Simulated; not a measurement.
# A low-energy model for K2TcCl6 (started from the K2PtCl6 type) (Fm-3m): bands, U and J, part 2 of 3

How strongly is the local Coulomb interaction screened in K2TcCl6 (started from the K2PtCl6 type) (Fm-3m)?

Non-magnetic LDA, then constrained RPA, plane waves, PAW.

So far: The starting structure; LDA bands and orbital weights.

The structure was built from a prototype and need not be the compound's stable phase.

### Step 3. Constrained RPA: Tc t2g, bands v2 to c1, 2×2×2 mesh, medium accuracy

Constrained RPA screens the interaction with every transition except those inside the target bands, which a later many-body model would treat itself.

This step: constrained RPA on LDA, plane waves, PAW.

input.yaml

```yaml
crystal:
  lattice:
    - [4.66207492, 0.0, 4.66207492]
    - [4.66207492, 4.66207492, 0.0]
    - [0.0, 4.66207492, 4.66207492]
  atoms:
    - { symbol: K, position: [0.25, 0.25, 0.25] }
    - { symbol: K, position: [0.75, 0.75, 0.75] }
    - { symbol: Tc, position: [0.0, 0.0, 0.0] }
    - { symbol: Cl, position: [0.2477198361, 0.2477198361, 0.7522801639] }
    - { symbol: Cl, position: [0.7522801639, 0.7522801639, 0.2477198361] }
    - { symbol: Cl, position: [0.2477198361, 0.7522801639, 0.2477198361] }
    - { symbol: Cl, position: [0.7522801639, 0.2477198361, 0.7522801639] }
    - { symbol: Cl, position: [0.7522801639, 0.2477198361, 0.2477198361] }
    - { symbol: Cl, position: [0.2477198361, 0.7522801639, 0.7522801639] }
kpoints:
  mp_grid: { grid: [4, 4, 4] }
hamiltonian:
  xc: lda
scf:
  occupations: { method: gaussian, width: 0.08 }
  n_extra_bands: 19
  max_iter: 150
  lower_state_search: "off"
output:
  crpa:
    kmesh: [2, 2, 2]
    target_bands: [v2, c1]
    projections: [{ species: Tc, l: d, shell: 4, orbitals: [dxz, dyz, dxy] }]
  local_orbitals:
    kmesh: [4, 4, 4]
    orbitals: [{ species: Tc, l: d, shell: 4, orbitals: [dxz, dyz, dxy] }]
    window: { bands: [v2, c1] }
    seedname: lo
```

The run is started by

```
$ dft run input.yaml --threads 4 --pin off --max-ram 14745MiB --backend cpu --events-out ev --progress --plain --runs-dir out
```

Numbers of over 12 decimals in the logs are rounded to 6 here.

The program printed:

```text
[...]
Crystal: 9 atoms, lattice volume = 202.660 Å³
Basis set: ecut = 500 eV, 5065 PW (Γ)
Bands: 57, of which v1, the nominal top of the filled ones, is band 38 counted from 1 (37 counted from 0)
Symmetry: 48 space group operations
[...]
k-points: 8 of 64
[...]
SCF iter   1: F=—  HF=-14557.132205 eV  |F-HF|=—  |Δ(HF+E_count)|=         —  Δρ=9.84e-2  dr2=4.78e1  ethr=3.10e-3  ⟨swp⟩=7.1  Hψ=2132  notcnv=0  defer=36
[...]
SCF iter   9: F=-14549.642650 eV  HF=-14549.642650 eV  |F-HF|=3.69e-8  |Δ(HF+E_count)|=   5.13e-7  Δρ=3.59e-6  dr2=4.32e-8  ethr=1.33e-10  ⟨swp⟩=14.5  Hψ=2633  notcnv=0
SCF 1 converged in 9 iterations: F = -14549.642650 eV  dr2 = 4.32e-8
[...]
NSCF: frozen V_eff on 11 k-points
[...]
cRPA screening: q 1/8
cRPA screening: q 2/8
cRPA screening: q 6/8 (q-point 4)
SCF converged after 9 iterations
Free energy (F): -14549.642650 eV
[...]
Internal energy: -14549.604969 eV  (E = F + TS)
E sigma→0 (E₀):  -14549.623809 eV
Entropy (-TS):   -0.037681 eV (-4.187 meV/atom)
Fermi energy:    5.503350 eV
[...]
--- Band table (eV; the first three rows and the last of 8) ---
  k-point 0: bands = [... 34 lower, 4.0826, 4.0826, 5.0955, 5.0955, 5.0955, 8.7936, 8.7936, 9.5735, ... 15 higher]
  k-point 1: bands = [... 34 lower, 3.7803, 3.9072, 5.2525, 5.3279, 5.3279, 8.5515, 8.5515, 10.2352, ... 15 higher]
  k-point 2: bands = [... 34 lower, 3.6622, 3.6622, 5.3315, 5.4828, 5.4828, 8.3620, 8.3620, 11.3100, ... 15 higher]
  k-point 7: bands = [... 34 lower, 3.5793, 3.5793, 5.5118, 5.5118, 5.8794, 7.7997, 8.4723, 12.2841, ... 15 higher]
--- cRPA (band scheme, projected local orbitals): target bands 37..39 (1-based), 3 Wannier function(s), 2×2×2 mesh, 78 bands' worth read of 83 solved, ecut_chi 136.0 eV, v(q+G=0) probe_charge, pair densities all_electron ---
  bands read: the sum over 78 bands ends inside a degenerate multiplet in 4 slots, whose members it reads at an even weight; the widest, k=1: bands 78 to 79 (counted from 1) at 1/2 each
  χ-basis size per q: N_G = 718..740
  window electrons = 3.0000, filled by tetrahedron_uncorrected; constrained ε̄⁻¹(q = 0, 0) head = 0.232117; min gauge Gram eig = 0.6357
  Kanamori averages over each shell's own Wannier functions (sites counted from 0, functions from 1):
    Site 2, 4D, 3 of 5 d orbitals (Wannier functions 1, 2, 3; wannier90's mr 2, 3, 5):
      screened: U = 3.0110 eV, U' = 2.4319 eV, J = 0.2481 eV
      screened, to within: U = 6.7e-3 eV, U' = 6.7e-3 eV, J = 3.9e-4 eV
      bare: V = 10.9137 eV, V' = 10.0617 eV, J = 0.3568 eV
  Hermiticity witness max|P − P†| over intra, direct and exchange elements: 2.66e-15 eV (screened), 1.18e-26 eV (bare)
  Reality witness max|Im| over intra, direct and exchange elements: 7.00e-17 eV (screened), 2.64e-16 eV (bare)
```

It took 23 s on 4 threads of Arm Neoverse V2, shared host; peak memory 1 GiB; 88 s of CPU time.

This step gave:

```
U                                                 : 3.011 eV
U prime (inter-orbital)                           : 2.432 eV
J                                                 : 0.2481 eV
bare V                                            : 10.91 eV
bare J                                            : 0.3568 eV
stated bound on U                                 : 0.006656 eV
U over bare V                                     : 0.2759
electrons in the window                           : 3.000
head of the constrained inverse dielectric matrix : 0.2321
least eigenvalue of the projection's overlap      : 0.6357
target functions                                  : 3
bands in the sums                                 : 78
r.m.s. miss of the model bands                    : 0.004315 eV
width of the target bands                         : 0.8417 eV
weight of the projected orbitals in the window    : 0.6806
```

On the Tc t2g shell, screening brings the on-site interaction from 10.9 eV down to U = 3.01 eV.

Kanamori averages over each shell's functions. Crpa shells, by row:

| site | element | shell | orbitals | U (eV) | U' (eV) | J (eV) | bare V (eV) | bare V' (eV) | bare J (eV) | bound on U (eV) |
| --- | --- | --- | --- | --- | --- | --- | --- | --- | --- | --- |
| 3 | Tc | 4D | 3 | 3.011 | 2.432 | 0.2481 | 10.91 | 10.06 | 0.3568 | 0.006656 |

Density-density elements U_iijj, eV. U matrix, by row:

| orbital | Tc3 dxz | Tc3 dyz | Tc3 dxy |
| --- | --- | --- | --- |
| Tc3 dxz | 3.011 | 2.432 | 2.432 |
| Tc3 dyz | 2.432 | 3.011 | 2.432 |
| Tc3 dxy | 2.432 | 2.432 | 3.011 |

Exchange elements U_ijji, eV. J matrix, by row:

| orbital | Tc3 dxz | Tc3 dyz | Tc3 dxy |
| --- | --- | --- | --- |
| Tc3 dxz | - | 0.248 | 0.248 |
| Tc3 dyz | 0.248 | - | 0.248 |
| Tc3 dxy | 0.248 | 0.248 | - |

Projected local orbitals of the target window. Electronic bands along the path, in eV, zero at the Fermi level; # counts the bands kept:

| point | #1 | #2 | #3 |
| --- | --- | --- | --- |
| Γ | -0.41 | -0.41 | -0.41 |
| halfway | -0.44 | 0.04 | 0.04 |
| X | -0.46 | 0.38 | 0.38 |
| halfway | -0.39 | 0.35 | 0.36 |
| U | -0.24 | 0.27 | 0.29 |
| jump to K | -0.24 | 0.27 | 0.29 |
| halfway | -0.16 | -0.10 | -0.09 |
| Γ | -0.41 | -0.41 | -0.41 |
| halfway | -0.25 | -0.18 | -0.18 |
| L | -0.17 | -0.02 | -0.02 |
| halfway | -0.06 | -0.01 | 0.20 |
| W | 0.01 | 0.01 | 0.38 |
| halfway | -0.32 | 0.28 | 0.38 |
| X | -0.46 | 0.38 | 0.38 |

The same for Kohn-Sham, solved directly:

| point | #1 | #2 | #3 |
| --- | --- | --- | --- |
| Γ | -0.41 | -0.41 | -0.41 |
| X | -0.46 | 0.38 | 0.38 |
| U | -0.24 | 0.26 | 0.29 |
| K | -0.24 | 0.26 | 0.29 |
| Γ | -0.41 | -0.41 | -0.41 |
| L | -0.17 | -0.02 | -0.02 |
| W | 0.01 | 0.01 | 0.38 |
| X | -0.46 | 0.38 | 0.38 |

The first set of electronic bands as a text plot (rows in eV):

```
    0.4 |           ****                                 ********
    0.3 |         **    **                              *     *
    0.3 |                **
    0.3 |        *        *                            *     *
    0.2 |                  *
    0.2 |                                             *     *
    0.1 |       *           *
    0.1 |                   *                        *
    0.1 |                    **                     *      *
    0.0 |      *             **
    0.0 |                      *                   *  *****
    0.0 |                                       ****** **
   -0.1 |                    ***              **      *    *
   -0.1 |    **             *   *                   **
   -0.1 |                        *           *     *
   -0.2 |                  *    *           *  ****
   -0.2 |   *                    *           **             *
   -0.2 |                 *      ***       **
   -0.3 |                *        **                         *
   -0.3 |  *                      ***     **
   -0.3 |               *           *    **
   -0.4 | *            *            **  **                    *
   -0.4 |****                        ****
   -0.4 |    **********                                        **
         Γ           X  U|K            Γ         L        W     X
```

Onsite levels, by row:

| orbital | level less Fermi level (eV) |
| --- | --- |
| Tc3 dxz | -0.0123 |
| Tc3 dyz | -0.0123 |
| Tc3 dxy | -0.0123 |

Largest distinct elements between sites. Hoppings, by row:

| from | to | cell | distance (Å) | t (eV) |
| --- | --- | --- | --- | --- |
| Tc3 dxz | Tc3 dxz | 0 1 -1 | 6.593 | -0.1019 |
| Tc3 dxz | Tc3 dyz | 1 0 -1 | 6.593 | -0.0098 |
| Tc3 dxz | Tc3 dxz | 2 0 0 | 13.19 | -0.0096 |
| Tc3 dxy | Tc3 dxy | 1 -1 -1 | 9.324 | 0.005 |
| Tc3 dxy | Tc3 dxy | 0 1 -1 | 6.593 | 0.004 |
| Tc3 dxz | Tc3 dyz | -1 0 -1 | 11.42 | -0.0013 |
| Tc3 dyz | Tc3 dxz | 0 2 -1 | 11.42 | 5.00e-4 |
| Tc3 dyz | Tc3 dxy | -2 0 0 | 13.19 | 4.00e-4 |
| Tc3 dyz | Tc3 dyz | 1 1 -1 | 9.324 | 2.00e-4 |
| Tc3 dxy | Tc3 dxy | 1 -2 -1 | 14.74 | 1.00e-4 |
| Tc3 dxz | Tc3 dxz | 1 1 1 | 16.15 | 0 |
| Tc3 dxz | Tc3 dxz | 2 -2 -2 | 18.65 | 0 |

### Step 4. Constrained RPA: Tc d, bands v2 to c3, 2×2×2 mesh, medium accuracy

input.yaml: that of step 3 with these lines changed.

```diff
@@ -27,8 +27,8 @@
     kmesh: [2, 2, 2]
-    target_bands: [v2, c1]
-    projections: [{ species: Tc, l: d, shell: 4, orbitals: [dxz, dyz, dxy] }]
+    target_bands: [v2, c3]
+    projections: [{ species: Tc, l: d, shell: 4 }]
   local_orbitals:
     kmesh: [4, 4, 4]
-    orbitals: [{ species: Tc, l: d, shell: 4, orbitals: [dxz, dyz, dxy] }]
-    window: { bands: [v2, c1] }
+    orbitals: [{ species: Tc, l: d, shell: 4 }]
+    window: { bands: [v2, c3] }
     seedname: lo
```

The program printed:

```text
[...]
Crystal: 9 atoms, lattice volume = 202.660 Å³
Basis set: ecut = 500 eV, 5065 PW (Γ)
Bands: 57, of which v1, the nominal top of the filled ones, is band 38 counted from 1 (37 counted from 0)
Symmetry: 48 space group operations
[...]
k-points: 8 of 64
[...]
SCF iter   1: F=—  HF=-14557.132205 eV  |F-HF|=—  |Δ(HF+E_count)|=         —  Δρ=9.84e-2  dr2=4.78e1  ethr=3.10e-3  ⟨swp⟩=7.1  Hψ=2132  notcnv=0  defer=36
[...]
SCF iter   9: F=-14549.642650 eV  HF=-14549.642650 eV  |F-HF|=3.69e-8  |Δ(HF+E_count)|=   5.13e-7  Δρ=3.59e-6  dr2=4.32e-8  ethr=1.33e-10  ⟨swp⟩=14.5  Hψ=2633  notcnv=0
SCF 1 converged in 9 iterations: F = -14549.642650 eV  dr2 = 4.32e-8
[...]
cRPA screening: q 1/8
cRPA screening: q 2/8
cRPA screening: q 6/8 (q-point 4)
SCF converged after 9 iterations
Free energy (F): -14549.642650 eV
[...]
Internal energy: -14549.604969 eV  (E = F + TS)
E sigma→0 (E₀):  -14549.623809 eV
Entropy (-TS):   -0.037681 eV (-4.187 meV/atom)
Fermi energy:    5.503350 eV
[...]
--- Band table (eV; the first three rows and the last of 8) ---
  k-point 0: bands = [... 34 lower, 4.0826, 4.0826, 5.0955, 5.0955, 5.0955, 8.7936, 8.7936, 9.5735, ... 15 higher]
  k-point 1: bands = [... 34 lower, 3.7803, 3.9072, 5.2525, 5.3279, 5.3279, 8.5515, 8.5515, 10.2352, ... 15 higher]
  k-point 2: bands = [... 34 lower, 3.6622, 3.6622, 5.3315, 5.4828, 5.4828, 8.3620, 8.3620, 11.3100, ... 15 higher]
  k-point 7: bands = [... 34 lower, 3.5793, 3.5793, 5.5118, 5.5118, 5.8794, 7.7997, 8.4723, 12.2841, ... 15 higher]
[...]
χ-basis size per q: N_G = 718..740
[...]
Site 2, 4D, 5 of 5 d orbitals (Wannier functions 1, 2, 3, 4, 5; wannier90's mr 1, 2, 3, 4, 5):
      screened: U = 2.9469 eV, U' = 2.4264 eV, J = 0.2216 eV
      screened d-shell averages: U_bar = F0 = 2.5305 eV, J_bar = 0.3256 eV
      screened, to within: U = 5.1e-3 eV, U' = 5.1e-3 eV, J = 3.2e-4 eV
      screened d-shell averages, to within: U_bar = 4.5e-3 eV, J_bar = 4.7e-4 eV
      bare: V = 10.4924 eV, V' = 9.6971 eV, J = 0.3161 eV
      bare d-shell averages: V_bar = F0 = 9.8561 eV, J_bar = 0.4752 eV
[...]
```

Run time: 42 s. Hardware: 4 threads; peak memory 1.1 GiB; 2.7 min of CPU time.

Numbers from this step:

```yaml
u: 2.947 eV
u_prime_inter_orbital: 2.426 eV
j: 0.2216 eV
bare_v: 10.49 eV
bare_j: 0.3161 eV
stated_bound_on_u: 0.005028 eV
u_over_bare_v: 0.2809
electrons_in_the_window: 3.000
head_of_the_constrained_inverse_dielectric_matrix: 0.2350
least_eigenvalue_of_the_projection_s_overlap: 0.4905
target_functions: 5
bands_in_the_sums: 82
r_m_s_miss_of_the_model_bands: 0.003430 eV
width_of_the_target_bands: 3.757 eV
weight_of_the_projected_orbitals_in_the_window: 0.6149
```

On the Tc d shell, screening brings the on-site interaction from 10.5 eV down to U = 2.95 eV.

Kanamori averages over each shell's functions. Crpa shells, by row:

| site | element | shell | orbitals | U (eV) | U' (eV) | J (eV) | bare V (eV) | bare V' (eV) | bare J (eV) | bound on U (eV) |
| --- | --- | --- | --- | --- | --- | --- | --- | --- | --- | --- |
| 3 | Tc | 4D | 5 | 2.947 | 2.426 | 0.2215 | 10.49 | 9.697 | 0.3161 | 0.005028 |

Density-density elements U_iijj, eV. U matrix, by row:

| orbital | Tc3 dz2 | Tc3 dxz | Tc3 dyz | Tc3 dx2-y2 | Tc3 dxy |
| --- | --- | --- | --- | --- | --- |
| Tc3 dz2 | 2.805 | 2.507 | 2.507 | 2.249 | 2.303 |
| Tc3 dxz | 2.507 | 3.041 | 2.461 | 2.371 | 2.461 |
| Tc3 dyz | 2.507 | 2.461 | 3.041 | 2.371 | 2.461 |
| Tc3 dx2-y2 | 2.249 | 2.371 | 2.371 | 2.805 | 2.575 |
| Tc3 dxy | 2.303 | 2.461 | 2.461 | 2.575 | 3.041 |

Exchange elements U_ijji, eV. J matrix, by row:

| orbital | Tc3 dz2 | Tc3 dxz | Tc3 dyz | Tc3 dx2-y2 | Tc3 dxy |
| --- | --- | --- | --- | --- | --- |
| Tc3 dz2 | - | 0.177 | 0.177 | 0.278 | 0.235 |
| Tc3 dxz | 0.177 | - | 0.253 | 0.216 | 0.253 |
| Tc3 dyz | 0.177 | 0.253 | - | 0.216 | 0.253 |
| Tc3 dx2-y2 | 0.278 | 0.216 | 0.216 | - | 0.158 |
| Tc3 dxy | 0.235 | 0.253 | 0.253 | 0.158 | - |

Projected local orbitals of the target window. Electronic bands along the path, in eV, zero at the Fermi level; # counts the bands kept:

| point | #1 | #2 | #3 | #4 | #5 |
| --- | --- | --- | --- | --- | --- |
| Γ | -0.41 | -0.41 | -0.41 | 3.29 | 3.29 |
| halfway | -0.44 | 0.04 | 0.04 | 2.58 | 3.29 |
| X | -0.46 | 0.38 | 0.38 | 1.94 | 3.29 |
| halfway | -0.39 | 0.35 | 0.35 | 2.02 | 3.22 |
| U | -0.24 | 0.27 | 0.29 | 2.23 | 3.07 |
| jump to K | -0.24 | 0.27 | 0.29 | 2.23 | 3.07 |
| halfway | -0.16 | -0.10 | -0.09 | 2.89 | 3.01 |
| Γ | -0.41 | -0.41 | -0.41 | 3.29 | 3.29 |
| halfway | -0.25 | -0.18 | -0.18 | 3.05 | 3.05 |
| L | -0.17 | -0.02 | -0.02 | 2.86 | 2.86 |
| halfway | -0.06 | -0.01 | 0.20 | 2.56 | 2.92 |
| W | 0.01 | 0.01 | 0.38 | 2.30 | 2.97 |
| halfway | -0.31 | 0.28 | 0.38 | 2.09 | 3.16 |
| X | -0.46 | 0.38 | 0.38 | 1.94 | 3.29 |

The same for Kohn-Sham, solved directly:

| point | #1 | #2 | #3 | #4 | #5 |
| --- | --- | --- | --- | --- | --- |
| Γ | -0.41 | -0.41 | -0.41 | 3.29 | 3.29 |
| X | -0.46 | 0.38 | 0.38 | 1.94 | 3.29 |
| U | -0.24 | 0.26 | 0.29 | 2.23 | 3.06 |
| K | -0.24 | 0.26 | 0.29 | 2.23 | 3.06 |
| Γ | -0.41 | -0.41 | -0.41 | 3.29 | 3.29 |
| L | -0.17 | -0.02 | -0.02 | 2.86 | 2.86 |
| W | 0.01 | 0.01 | 0.38 | 2.30 | 2.97 |
| X | -0.46 | 0.38 | 0.38 | 1.94 | 3.29 |

The first set of electronic bands as a text plot (rows in eV, shown from -0.5 to 2.8 only):

```
    2.8 |    **              ***                  ***
    2.6 |      *                                     *
    2.5 |                   *                         **
    2.4 |       *          *                            ***
    2.2 |        *       **                                **
    2.1 |         **   **                                    **
    1.9 |           ***                                        **
    1.8 |
    1.7 |
    1.5 |
    1.4 |
    1.3 |
    1.1 |
    1.0 |
    0.8 |
    0.7 |
    0.6 |
    0.4 |           ***                                  ********
    0.3 |        ***   *****                           **    ***
    0.2 |       *          **                        **     *
    0.0 |      *             ***               *************
   -0.1 |    **            *******          ***********    *
   -0.3 |  **            **      ****     *****             **
   -0.4 |****************           *******                   ***
         Γ           X  U|K            Γ         L        W     X
```

Onsite levels, by row:

| orbital | level less Fermi level (eV) |
| --- | --- |
| Tc3 dz2 | 2.799 |
| Tc3 dxz | -0.0098 |
| Tc3 dyz | -0.0098 |
| Tc3 dx2-y2 | 2.799 |
| Tc3 dxy | -0.0098 |

Largest distinct elements between sites. Hoppings, by row:

| from | to | cell | distance (Å) | t (eV) |
| --- | --- | --- | --- | --- |
| Tc3 dx2-y2 | Tc3 dx2-y2 | 1 0 -1 | 6.593 | 0.1262 |
| Tc3 dyz | Tc3 dyz | -1 1 0 | 6.593 | -0.1016 |
| Tc3 dz2 | Tc3 dz2 | 0 1 -1 | 6.593 | 0.0834 |
| Tc3 dz2 | Tc3 dx2-y2 | 0 0 1 | 6.593 | 0.0742 |
| Tc3 dz2 | Tc3 dz2 | 1 0 -1 | 6.593 | -0.0451 |
| Tc3 dz2 | Tc3 dxy | 0 -1 0 | 6.593 | -0.0412 |
| Tc3 dx2-y2 | Tc3 dyz | 1 -1 0 | 6.593 | 0.0357 |
| Tc3 dz2 | Tc3 dyz | 1 -1 0 | 6.593 | -0.0206 |
| Tc3 dyz | Tc3 dxz | -1 0 1 | 6.593 | -0.0104 |
| Tc3 dxy | Tc3 dxy | -2 0 2 | 13.19 | -0.009 |
| Tc3 dz2 | Tc3 dz2 | 1 -1 1 | 9.324 | -0.0085 |
| Tc3 dx2-y2 | Tc3 dx2-y2 | -1 1 1 | 9.324 | -0.0067 |

(Part 2 of 3 ends here.)

[Paths, hosts, dates, memory and timing lines, banners, echoed tables and standing remarks are left out of the program output.]

[Logs are printed without paths, hosts, clocks, repeated set-up lines and the standing remarks that a program may print on its own settings, such as how far it seeks lower states.]

[Runs of the session that timed out or met a known fault of the program may be left out.]

[Hosts, paths, dates, database ids (printed as entryN), source tags and the programs' standing remarks are cut or masked in the printed files.]
